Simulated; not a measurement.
Rows from a G0W0 calculation on GaN (honeycomb monolayer) (G0W0 on PBE, plane waves, PAW; PAW set soft_1; 6×6×1 mesh, 123 empty bands, screening to 41 eV, PAW set soft_1 files), in eV. Spin-orbit coupling is left out.

| row | k | band | start | Σx | Σc at the solution | Vxc |
| --- | --- | --- | --- | --- | --- | --- |
| A | (0.333, 0.333, 0.000) | c1 | -0.206 | -5.242 | -3.312 | -9.665 |
| B | Γ | c1 | -3.102 | -8.596 | -2.769 | -12.458 |
| C | (0.333, 0.333, 0.000) | c2 | 2.134 | -9.471 | -4.181 | -15.278 |
| D | Γ | c2 | -0.520 | -2.176 | -1.334 | -4.097 |
| E | (0.333, 0.333, 0.000) | v1 | -5.287 | -21.101 | 3.261 | -17.112 |
| F | Γ | v1 | -5.572 | -24.492 | 3.148 | -20.669 |

Work out each quasiparticle level and how far it moved.

The quasiparticle equation reads E = start + Σx + Σc(E) − Vxc.

| row | E (eV) | shift (eV) |
| --- | --- | --- |
| A | 0.905 | +1.111 |
| B | -2.010 | +1.093 |
| C | 3.761 | +1.627 |
| D | 0.066 | +0.586 |
| E | -6.014 | −0.727 |
| F | -6.247 | −0.676 |

The gap over the computed points goes from 2.18 eV to 4.00 eV.

Limits: not at the basis limit; coarse mesh for a sheet; no spin-orbit coupling.

Measured cost: 13 s on 4 threads of Arm Neoverse V1, shared host (G0W0, PBE, GaN, 2 atoms, k-mesh 6×6×1, cutoff 420 eV, 123 empty bands, screening cutoff 41 eV, contour deformation).

[Runs of the session that timed out or met a known fault of the program may be left out.]

[Cells called generated may have been cut or substituted from an entry of the Crystallography Open Database or the Materials Project.]

[Hosts, paths, dates, database ids (printed as entryN), source tags and the programs' standing remarks are cut or masked in the printed files.]
